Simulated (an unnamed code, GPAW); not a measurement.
Records of electronic-structure calculations.

### Ballistic transport through a carbon nanotube (4, 4); a Co atom over a ring, cheap and dear

The cell holds 193 atoms: 192 C and 1 Co. Cell: a = 13.424 Å, b = 13.424 Å, c = 29.514 Å, α = 90.0°, β = 90.0°, γ = 90.0°. Regions: left lead, 80 atoms (80 C); channel, 33 atoms (32 C and 1 Co); right lead, 80 atoms (80 C). Vacuum lies along a and b. The structure is stacked along c, and the current runs across the ab planes.

```yaml
method: GPAW LCAO, PAW setups; Landauer transmission from Green's functions with principal layers (ASE), zero bias (and 1 further level or step)
program: GPAW 26.7.0
settings_of_one_run: szp(dzp) basis, PBE, grid spacing 0.18 Å, smearing width 0.1 eV, energies (-2, 2, 0.05) eV, broadening 0.0001 eV, 1×1×3 SCF mesh, 15 k-points along the leads, period 7.37854 Å, temperature 500 K, bias (0.1, 0.2, 0.5, 1, 1.5, 2) V, collinear spin, repeats 2, starting moments on C and Co, summing to 4.5 μB
notes: The geometry was built from estimated bond lengths and not relaxed, so the numbers describe this model structure. The currents use the zero-bias T(E) throughout, which holds only while the bias is small against the distance to the nearest feature. One magnetic start was tried; another order may lie lower.
conductance: 1.66 G₀
transmission_at_the_fermi_level_mean_of_the_spins: 1.62
thermopower: 4.21 μV/K
```

In the szp basis the junction conducts 1.66 G₀ at 500 K, with T = 1.62 as the mean of the two spins at the Fermi level; the sz basis reaches that conductance within 10 %. The current is spin polarised: 21 % at the Fermi level, counted as (up - down)/(up + down).

Wall times in the study that this comes from, which may hold more runs than are used here (GPAW, CoC192, 193 atoms, k-mesh 1×1×3, transverse mesh 1×1), all on 1 thread of Arm Neoverse V1, shared host:

| run | level | basis | wall time |
| --- | --- | --- | --- |
| transmission | PBE, LCAO, spin-polarised | szp(dzp) | 82 min |
| transmission | PBE, LCAO, spin-polarised | sz(dzp) | 16 min |
| transmission | LDA, LCAO, spin-polarised | szp(dzp) | 88 min |
| transmission (altered settings) | PBE, LCAO, spin-polarised | szp(dzp) | 73 min |

[Logs are printed without paths, hosts, clocks, repeated set-up lines and the standing remarks that a program may print on its own settings, such as how far it seeks lower states.]

[Hosts, paths, dates, database ids (printed as entryN), source tags and the programs' standing remarks are cut or masked in the printed files.]
